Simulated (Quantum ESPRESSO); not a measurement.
# puckered GeSe, 1 layer, stepped through biaxial strain, part 6 of 7

Wanted: a table for puckered GeSe, 1 layer against biaxial strain, and what can be fitted to it.

Quantum ESPRESSO 7.5; plane-wave DFT, PBE, GBRV ultrasoft pseudopotentials.

So far. Step 6 (Band structure, -4 %): Along this path the valence top lies near X and the conduction bottom near Y. Step 7 (Relaxation with pw.x, -3 %): The relaxation lowers the energy by 6 meV an atom.

### Step 9. Relaxation with pw.x, 3 %

Contents of m7.relax.in:

```
&control
  prefix = 'm7.relax'
  outdir = './out'
  pseudo_dir = './pseudo'
  nstep = 40
  forc_conv_thr = 0.0003
  calculation = 'relax'
  tstress = .true.
/
&system
  ibrav = 0
  nat = 4
  ntyp = 2
  ecutwfc = 50
  ecutrho = 250
  occupations = 'smearing'
  smearing = 'fd'
  degauss = 0.002
/
&electrons
  conv_thr = 1e-09
  mixing_beta = 0.4
  electron_maxstep = 120
  mixing_mode = 'plain'
/
&ions
/
ATOMIC_SPECIES
  Ge  72.6300  ge_pbe_v1.4.uspp.F.UPF
  Se  78.9710  se_pbe_v1.uspp.F.UPF
CELL_PARAMETERS angstrom
  4.41539268133000 0.00000000000000 0.00000000000000
  0.00000000000000 4.09048395435000 0.00000000000000
  0.00000000000000 0.00000000000000 17.59600000000000
ATOMIC_POSITIONS crystal
  Ge  0.043850895600 0.000000000000 0.431073223400
  Se  0.456149104400 0.500000000000 0.426184192800
  Se  0.956149104400 0.000000000000 0.573815807200
  Ge  0.543850895600 0.500000000000 0.568926776600
K_POINTS automatic
  8 8 1 0 0 0
```

Started as:

```console
$ OMP_NUM_THREADS=1 mpirun -n 4 pw.x -nk 4 -in m7.relax.in > m7.relax.out
```

What it wrote:

```text
[banner, memory and clock lines left out]
Program PWSCF v.7.5 starts
[...]
Message from routine setup:
[...]
number of electrons       =        40.00
     number of Kohn-Sham states=           24
     kinetic-energy cutoff     =      50.0000  Ry
     charge density cutoff     =     250.0000  Ry
[...]
number of k points=    25  Fermi-Dirac smearing, width (Ry)=  0.0020
[...]
Dense  grid:   143113 G-vectors     FFT dimensions: (  48,  40, 180)
[...]
negative rho (up, down):  2.309E-04 0.000E+00
     Starting wfcs are   26 randomized atomic wfcs
[...]
negative rho (up, down):  2.454E-04 0.000E+00
[...]
estimated scf accuracy    <       0.09116806 Ry
[...]
negative rho (up, down):  2.917E-04 0.000E+00
[...]
estimated scf accuracy    <       0.01001728 Ry
[...]
negative rho (up, down):  3.573E-04 0.000E+00
[...]
estimated scf accuracy    <       0.00286260 Ry
[...]
negative rho (up, down):  3.784E-04 0.000E+00
[...]
estimated scf accuracy    <       0.00014655 Ry
[...]
negative rho (up, down):  3.908E-04 0.000E+00
[...]
estimated scf accuracy    <       0.00001056 Ry
[...]
negative rho (up, down):  3.985E-04 0.000E+00
[...]
estimated scf accuracy    <       0.00000098 Ry
[...]
negative rho (up, down):  4.031E-04 0.000E+00
[...]
estimated scf accuracy    <       0.00000014 Ry
[...]
negative rho (up, down):  4.063E-04 0.000E+00
[...]
estimated scf accuracy    <       0.00000001 Ry
[...]
negative rho (up, down):  4.082E-04 0.000E+00
[...]
estimated scf accuracy    <          6.0E-09 Ry
[...]
negative rho (up, down):  4.112E-04 0.000E+00
[...]
the Fermi energy is    -0.6680 ev
!    total energy              =    -514.56037213 Ry
     estimated scf accuracy    <          1.1E-10 Ry
     smearing contrib. (-TS)   =      -0.00000000 Ry
     internal energy E=F+TS    =    -514.56037213 Ry
[...]
one-electron contribution =   -1232.30815251 Ry
     hartree contribution      =     635.39046794 Ry
     xc contribution           =    -175.65151607 Ry
     ewald contribution        =     258.00882850 Ry
     convergence has been achieved in  10 iterations
     negative rho (up, down):  4.112E-04 0.000E+00
[...]
Total force =     0.019340     Total SCF correction =     0.000046
[...]
negative rho (up, down):  4.112E-04 0.000E+00
[...]
negative rho (up, down):  4.142E-04 0.000E+00
[...]
negative rho (up, down):  4.128E-04 0.000E+00
[...]
estimated scf accuracy    <       0.00001408 Ry
[...]
negative rho (up, down):  4.122E-04 0.000E+00
[...]
estimated scf accuracy    <       0.00000161 Ry
[...]
negative rho (up, down):  4.118E-04 0.000E+00
[...]
estimated scf accuracy    <       0.00000038 Ry
[...]
negative rho (up, down):  4.116E-04 0.000E+00
[...]
estimated scf accuracy    <       0.00000002 Ry
[...]
negative rho (up, down):  4.116E-04 0.000E+00
[...]
estimated scf accuracy    <          3.8E-09 Ry
[...]
negative rho (up, down):  4.116E-04 0.000E+00
[...]
the Fermi energy is    -0.6650 ev
!    total energy              =    -514.56072205 Ry
     estimated scf accuracy    <          6.4E-10 Ry
     smearing contrib. (-TS)   =      -0.00000000 Ry
     internal energy E=F+TS    =    -514.56072205 Ry
[...]
one-electron contribution =   -1233.52853804 Ry
     hartree contribution      =     636.00077044 Ry
     xc contribution           =    -175.65744557 Ry
     ewald contribution        =     258.62449113 Ry
     convergence has been achieved in   6 iterations
     negative rho (up, down):  4.116E-04 0.000E+00
[...]
Total force =     0.016899     Total SCF correction =     0.000040
[...]
negative rho (up, down):  4.116E-04 0.000E+00
[...]
WARNING: bfgs curvature condition failed, Theta= 0.918
[...]
negative rho (up, down):  4.147E-04 0.000E+00
[...]
negative rho (up, down):  4.133E-04 0.000E+00
[...]
estimated scf accuracy    <       0.00001657 Ry
[...]
negative rho (up, down):  4.127E-04 0.000E+00
[...]
estimated scf accuracy    <       0.00000190 Ry
[...]
negative rho (up, down):  4.123E-04 0.000E+00
[...]
estimated scf accuracy    <       0.00000044 Ry
[...]
negative rho (up, down):  4.121E-04 0.000E+00
[...]
estimated scf accuracy    <       0.00000003 Ry
[...]
negative rho (up, down):  4.121E-04 0.000E+00
[...]
estimated scf accuracy    <          4.4E-09 Ry
[...]
negative rho (up, down):  4.121E-04 0.000E+00
[...]
estimated scf accuracy    <          7.2E-10 Ry
[...]
negative rho (up, down):  4.121E-04 0.000E+00
[...]
estimated scf accuracy    <          2.2E-10 Ry
[...]
negative rho (up, down):  4.121E-04 0.000E+00
[...]
the Fermi energy is    -0.7772 ev
!    total energy              =    -514.56105153 Ry
     estimated scf accuracy    <          4.2E-12 Ry
     smearing contrib. (-TS)   =      -0.00000000 Ry
     internal energy E=F+TS    =    -514.56105153 Ry
[...]
one-electron contribution =   -1234.74289420 Ry
     hartree contribution      =     636.60807351 Ry
     xc contribution           =    -175.66366005 Ry
     ewald contribution        =     259.23742921 Ry
     convergence has been achieved in   8 iterations
     negative rho (up, down):  4.121E-04 0.000E+00
[...]
Total force =     0.014332     Total SCF correction =     0.000007
[...]
negative rho (up, down):  4.121E-04 0.000E+00
[...]
negative rho (up, down):  4.163E-04 0.000E+00
[...]
negative rho (up, down):  4.141E-04 0.000E+00
[...]
estimated scf accuracy    <       0.00003475 Ry
[...]
negative rho (up, down):  4.133E-04 0.000E+00
[...]
estimated scf accuracy    <       0.00000405 Ry
[...]
negative rho (up, down):  4.128E-04 0.000E+00
[...]
estimated scf accuracy    <       0.00000094 Ry
[...]
negative rho (up, down):  4.127E-04 0.000E+00
[...]
estimated scf accuracy    <       0.00000006 Ry
[...]
negative rho (up, down):  4.127E-04 0.000E+00
[...]
estimated scf accuracy    <          8.3E-09 Ry
[...]
negative rho (up, down):  4.127E-04 0.000E+00
[...]
estimated scf accuracy    <          1.5E-09 Ry
[...]
negative rho (up, down):  4.127E-04 0.000E+00
[...]
estimated scf accuracy    <          4.6E-10 Ry
[...]
negative rho (up, down):  4.128E-04 0.000E+00
[...]
the Fermi energy is    -0.8850 ev
!    total energy              =    -514.56144277 Ry
     estimated scf accuracy    <          1.1E-11 Ry
     smearing contrib. (-TS)   =      -0.00000000 Ry
     internal energy E=F+TS    =    -514.56144277 Ry
[...]
one-electron contribution =   -1236.36245302 Ry
     hartree contribution      =     637.41803855 Ry
     xc contribution           =    -175.67264014 Ry
     ewald contribution        =     260.05561184 Ry
     convergence has been achieved in   8 iterations
     negative rho (up, down):  4.128E-04 0.000E+00
[...]
Total force =     0.010656     Total SCF correction =     0.000011
[...]
negative rho (up, down):  4.128E-04 0.000E+00
[...]
negative rho (up, down):  4.182E-04 0.000E+00
[...]
negative rho (up, down):  4.146E-04 0.000E+00
[...]
estimated scf accuracy    <       0.00006878 Ry
[...]
negative rho (up, down):  4.136E-04 0.000E+00
[...]
estimated scf accuracy    <       0.00000851 Ry
[...]
negative rho (up, down):  4.132E-04 0.000E+00
[...]
estimated scf accuracy    <       0.00000187 Ry
[...]
negative rho (up, down):  4.133E-04 0.000E+00
[...]
estimated scf accuracy    <       0.00000012 Ry
[...]
negative rho (up, down):  4.134E-04 0.000E+00
[...]
estimated scf accuracy    <       0.00000001 Ry
[...]
negative rho (up, down):  4.135E-04 0.000E+00
[...]
estimated scf accuracy    <          1.1E-09 Ry
[...]
negative rho (up, down):  4.136E-04 0.000E+00
[...]
estimated scf accuracy    <          2.4E-10 Ry
[...]
negative rho (up, down):  4.138E-04 0.000E+00
[...]
the Fermi energy is    -0.8685 ev
!    total energy              =    -514.56180598 Ry
     estimated scf accuracy    <          6.3E-12 Ry
     smearing contrib. (-TS)   =      -0.00000000 Ry
     internal energy E=F+TS    =    -514.56180598 Ry
[...]
one-electron contribution =   -1238.44703126 Ry
     hartree contribution      =     638.46036015 Ry
     xc contribution           =    -175.68548113 Ry
     ewald contribution        =     261.11034626 Ry
     convergence has been achieved in   8 iterations
     negative rho (up, down):  4.138E-04 0.000E+00
[...]
Total force =     0.005877     Total SCF correction =     0.000009
[...]
negative rho (up, down):  4.138E-04 0.000E+00
[...]
negative rho (up, down):  4.165E-04 0.000E+00
[...]
negative rho (up, down):  4.143E-04 0.000E+00
[...]
estimated scf accuracy    <       0.00004584 Ry
[...]
negative rho (up, down):  4.138E-04 0.000E+00
[...]
estimated scf accuracy    <       0.00000608 Ry
[...]
negative rho (up, down):  4.137E-04 0.000E+00
[...]
estimated scf accuracy    <       0.00000130 Ry
[...]
negative rho (up, down):  4.138E-04 0.000E+00
[...]
estimated scf accuracy    <       0.00000009 Ry
[...]
negative rho (up, down):  4.140E-04 0.000E+00
[...]
estimated scf accuracy    <          9.9E-09 Ry
[...]
negative rho (up, down):  4.141E-04 0.000E+00
[...]
estimated scf accuracy    <          8.1E-10 Ry
[...]
negative rho (up, down):  4.141E-04 0.000E+00
[...]
estimated scf accuracy    <          1.2E-10 Ry
[...]
negative rho (up, down):  4.143E-04 0.000E+00
[...]
the Fermi energy is    -0.8494 ev
!    total energy              =    -514.56191729 Ry
     estimated scf accuracy    <          7.4E-12 Ry
     smearing contrib. (-TS)   =      -0.00000000 Ry
     internal energy E=F+TS    =    -514.56191729 Ry
[...]
one-electron contribution =   -1239.74458191 Ry
     hartree contribution      =     639.10932942 Ry
     xc contribution           =    -175.69567018 Ry
     ewald contribution        =     261.76900538 Ry
     convergence has been achieved in   8 iterations
     negative rho (up, down):  4.143E-04 0.000E+00
[...]
Total force =     0.004405     Total SCF correction =     0.000007
[...]
negative rho (up, down):  4.143E-04 0.000E+00
[...]
negative rho (up, down):  4.133E-04 0.000E+00
[...]
negative rho (up, down):  4.137E-04 0.000E+00
[...]
estimated scf accuracy    <       0.00000022 Ry
[...]
negative rho (up, down):  4.140E-04 0.000E+00
[...]
estimated scf accuracy    <       0.00000006 Ry
[...]
negative rho (up, down):  4.142E-04 0.000E+00
[...]
estimated scf accuracy    <          3.8E-09 Ry
[...]
negative rho (up, down):  4.142E-04 0.000E+00
[...]
estimated scf accuracy    <          6.5E-10 Ry
[...]
negative rho (up, down):  4.142E-04 0.000E+00
[...]
estimated scf accuracy    <          1.3E-11 Ry
[...]
negative rho (up, down):  4.143E-04 0.000E+00
[...]
the Fermi energy is    -0.8451 ev
!    total energy              =    -514.56193526 Ry
     estimated scf accuracy    <          2.5E-12 Ry
     smearing contrib. (-TS)   =      -0.00000000 Ry
     internal energy E=F+TS    =    -514.56193526 Ry
[...]
one-electron contribution =   -1239.36886547 Ry
     hartree contribution      =     638.92236542 Ry
     xc contribution           =    -175.69534139 Ry
     ewald contribution        =     261.57990618 Ry
     convergence has been achieved in   6 iterations
     negative rho (up, down):  4.143E-04 0.000E+00
[...]
Total force =     0.003884     Total SCF correction =     0.000003
[...]
negative rho (up, down):  4.143E-04 0.000E+00
[...]
WARNING: bfgs curvature condition failed, Theta= 0.938
[...]
negative rho (up, down):  4.130E-04 0.000E+00
[...]
negative rho (up, down):  4.135E-04 0.000E+00
[...]
estimated scf accuracy    <       0.00000027 Ry
[...]
negative rho (up, down):  4.138E-04 0.000E+00
[...]
estimated scf accuracy    <       0.00000006 Ry
[...]
negative rho (up, down):  4.141E-04 0.000E+00
[...]
estimated scf accuracy    <       0.00000001 Ry
[...]
negative rho (up, down):  4.142E-04 0.000E+00
[...]
estimated scf accuracy    <          9.2E-10 Ry
[...]
negative rho (up, down):  4.142E-04 0.000E+00
[...]
estimated scf accuracy    <          5.0E-11 Ry
[...]
negative rho (up, down):  4.142E-04 0.000E+00
[...]
estimated scf accuracy    <       0.00000061 Ry
[...]
negative rho (up, down):  4.134E-04 0.000E+00
[...]
estimated scf accuracy    <       0.00000013 Ry
[...]
negative rho (up, down):  4.138E-04 0.000E+00
[...]
estimated scf accuracy    <       0.00000003 Ry
[...]
negative rho (up, down):  4.140E-04 0.000E+00
[...]
estimated scf accuracy    <          1.9E-09 Ry
[...]
negative rho (up, down):  4.140E-04 0.000E+00
[...]
estimated scf accuracy    <          1.7E-10 Ry
[...]
negative rho (up, down):  4.140E-04 0.000E+00
[...]
estimated scf accuracy    <          1.5E-11 Ry
[...]
negative rho (up, down):  4.141E-04 0.000E+00
[...]
the Fermi energy is    -0.8360 ev
!    total energy              =    -514.56197458 Ry
     estimated scf accuracy    <          2.8E-12 Ry
     smearing contrib. (-TS)   =      -0.00000000 Ry
     internal energy E=F+TS    =    -514.56197458 Ry
[...]
one-electron contribution =   -1238.18077632 Ry
     hartree contribution      =     638.33106544 Ry
     xc contribution           =    -175.69355761 Ry
     ewald contribution        =     260.98129391 Ry
     convergence has been achieved in   7 iterations
     negative rho (up, down):  4.141E-04 0.000E+00
[...]
Total force =     0.002568     Total SCF correction =     0.000008
[...]
negative rho (up, down):  4.141E-04 0.000E+00
[...]
negative rho (up, down):  4.110E-04 0.000E+00
[...]
negative rho (up, down):  4.120E-04 0.000E+00
[...]
estimated scf accuracy    <       0.00000133 Ry
[...]
negative rho (up, down):  4.126E-04 0.000E+00
[...]
estimated scf accuracy    <       0.00000028 Ry
[...]
negative rho (up, down):  4.132E-04 0.000E+00
[...]
estimated scf accuracy    <       0.00000007 Ry
[...]
negative rho (up, down):  4.134E-04 0.000E+00
[...]
estimated scf accuracy    <          3.6E-09 Ry
[...]
negative rho (up, down):  4.135E-04 0.000E+00
[...]
estimated scf accuracy    <          3.8E-10 Ry
[...]
negative rho (up, down):  4.135E-04 0.000E+00
[...]
estimated scf accuracy    <          5.1E-11 Ry
[...]
negative rho (up, down):  4.135E-04 0.000E+00
[...]
```

Run time: 11 min. Hardware: 4 MPI ranks of Arm Neoverse V1, shared host; peak memory 1 GiB.

Relaxation path:

```
step  energy less that of the first step (eV)  largest force (eV/Å)
   1                                   0.0000                0.2547
   2                                  -0.0048                0.2242
   3                                  -0.0092                0.1914
   4                                  -0.0146                0.1429
   5                                  -0.0195                0.0800
   6                                  -0.0210                0.0783
   7                                  -0.0213                0.0701
   8                                  -0.0215                0.0598
   9                                  -0.0218                0.0451
  10                                  -0.0221                0.0260
  11                                  -0.0223                0.0417
  12                                  -0.0224                0.0423
  13                                  -0.0225                0.0388
  14                                  -0.0227                0.0295
  15                                  -0.0229                0.0114
  16                                  -0.0229                0.0026
```

The atoms that moved most (Å):

| atom | dx | dy | dz | length |
| --- | --- | --- | --- | --- |
| Se2 | -0.043 | 0.000 | 0.039 | 0.058 |
| Se3 | -0.043 | 0.000 | -0.039 | 0.058 |
| Ge4 | 0.043 | 0.000 | 0.014 | 0.045 |
| Ge1 | 0.043 | 0.000 | -0.014 | 0.045 |

Final coordinates:

```cif
data_structure
_symmetry_space_group_name_H-M 'P 1'
_symmetry_Int_Tables_number 1
_cell_length_a 4.4154
_cell_length_b 4.0905
_cell_length_c 17.5960
_cell_angle_alpha 90.000
_cell_angle_beta 90.000
_cell_angle_gamma 90.000
_cell_volume 317.80
loop_
_atom_site_label
_atom_site_type_symbol
_atom_site_fract_x
_atom_site_fract_y
_atom_site_fract_z
_atom_site_occupancy
Ge1 Ge 0.05354 0.00000 0.43027 1
Se2 Se 0.44646 0.50000 0.42843 1
Se3 Se 0.94646 0.00000 0.57157 1
Ge4 Ge 0.55354 0.50000 0.56973 1
```

The relaxation lowers the energy by 6 meV an atom.

Read from the output:

```
free energy  : -7000.9734 eV
Fermi energy : -0.8447 eV
```

### Step 10. Ground state, 3 %

Contents of m7.scf.in:

```
&control
  prefix = 'm7.scf'
  outdir = './out'
  pseudo_dir = './pseudo'
  calculation = 'scf'
  tprnfor = .true.
/
&system
  ibrav = 0
  nat = 4
  ntyp = 2
  ecutwfc = 40
  ecutrho = 200
  occupations = 'smearing'
  smearing = 'fd'
  degauss = 0.002
  nbnd = 24
/
&electrons
  conv_thr = 1e-09
  mixing_beta = 0.4
  electron_maxstep = 120
  mixing_mode = 'plain'
/
ATOMIC_SPECIES
  Ge  72.6300  ge_pbe_v1.4.uspp.F.UPF
  Se  78.9710  se_pbe_v1.uspp.F.UPF
CELL_PARAMETERS angstrom
  4.41539268133000 0.00000000000000 0.00000000000000
  0.00000000000000 4.09048395435000 0.00000000000000
  0.00000000000000 0.00000000000000 17.59600000000000
ATOMIC_POSITIONS crystal
  Ge  0.053538637900 0.000000000000 0.430265808700
  Se  0.446461362100 0.500000000000 0.428427788700
  Se  0.946461362100 0.000000000000 0.571572211300
  Ge  0.553538637900 0.500000000000 0.569734191300
K_POINTS automatic
  8 8 1 0 0 0
```

Started as:

```console
$ OMP_NUM_THREADS=1 mpirun -n 4 pw.x -nk 4 -in m7.scf.in > m7.scf.out
```

What it wrote:

```text
[banner, memory and clock lines left out]
Program PWSCF v.7.5 starts
[...]
Message from routine setup:
[...]
number of electrons       =        40.00
     number of Kohn-Sham states=           24
     kinetic-energy cutoff     =      40.0000  Ry
     charge density cutoff     =     200.0000  Ry
[...]
number of k points=    25  Fermi-Dirac smearing, width (Ry)=  0.0020
[...]
Dense  grid:   102519 G-vectors     FFT dimensions: (  40,  36, 150)
[...]
negative rho (up, down):  2.933E-04 0.000E+00
     Starting wfcs are   26 randomized atomic wfcs
[...]
negative rho (up, down):  2.536E-04 0.000E+00
[...]
estimated scf accuracy    <       0.08512733 Ry
[...]
negative rho (up, down):  2.689E-04 0.000E+00
[...]
estimated scf accuracy    <       0.01001539 Ry
[...]
negative rho (up, down):  3.455E-04 0.000E+00
[...]
estimated scf accuracy    <       0.00287296 Ry
[...]
negative rho (up, down):  3.460E-04 0.000E+00
[...]
estimated scf accuracy    <       0.00012482 Ry
[...]
negative rho (up, down):  3.495E-04 0.000E+00
[...]
estimated scf accuracy    <       0.00001087 Ry
[...]
negative rho (up, down):  3.531E-04 0.000E+00
[...]
estimated scf accuracy    <       0.00000207 Ry
[...]
negative rho (up, down):  3.561E-04 0.000E+00
[...]
estimated scf accuracy    <       0.00000032 Ry
[...]
negative rho (up, down):  3.585E-04 0.000E+00
[...]
estimated scf accuracy    <       0.00000008 Ry
[...]
negative rho (up, down):  3.601E-04 0.000E+00
[...]
estimated scf accuracy    <          3.2E-09 Ry
[...]
negative rho (up, down):  3.611E-04 0.000E+00
[...]
estimated scf accuracy    <          3.8E-09 Ry
[...]
negative rho (up, down):  3.628E-04 0.000E+00
[...]
the Fermi energy is    -0.8442 ev
!    total energy              =    -514.56115562 Ry
     estimated scf accuracy    <          1.7E-11 Ry
     smearing contrib. (-TS)   =      -0.00000000 Ry
     internal energy E=F+TS    =    -514.56115562 Ry
[...]
one-electron contribution =   -1234.83173421 Ry
     hartree contribution      =     636.67431578 Ry
     xc contribution           =    -175.69548542 Ry
     ewald contribution        =     259.29174822 Ry
     convergence has been achieved in  11 iterations
     negative rho (up, down):  3.628E-04 0.000E+00
[...]
Total force =     0.000169     Total SCF correction =     0.000017
[...]
```

The job ended after 37 s (4 MPI ranks; peak memory 0.6 GiB; 2.5 min of CPU time).

Read from the output:

- free energy: -7000.9612 eV
- Fermi energy: -0.8442 eV
- valence top, on the run's zero: -1.496 eV
- conduction bottom, on the run's zero: -0.1376 eV
- gap by band count: 1.359 eV

[end of part 6 of 7]

[Logs are printed without paths, hosts, clocks, repeated set-up lines and the standing remarks that a program may print on its own settings, such as how far it seeks lower states.]

[Hosts, paths, dates, database ids (printed as entryN), source tags and the programs' standing remarks are cut or masked in the printed files.]

[Maps of the electrostatic potential energy from the unnamed code leave out the sawtooth potential of an applied field or a dipole correction, so their vacuum need not be flat; planar profiles and work functions include it.]
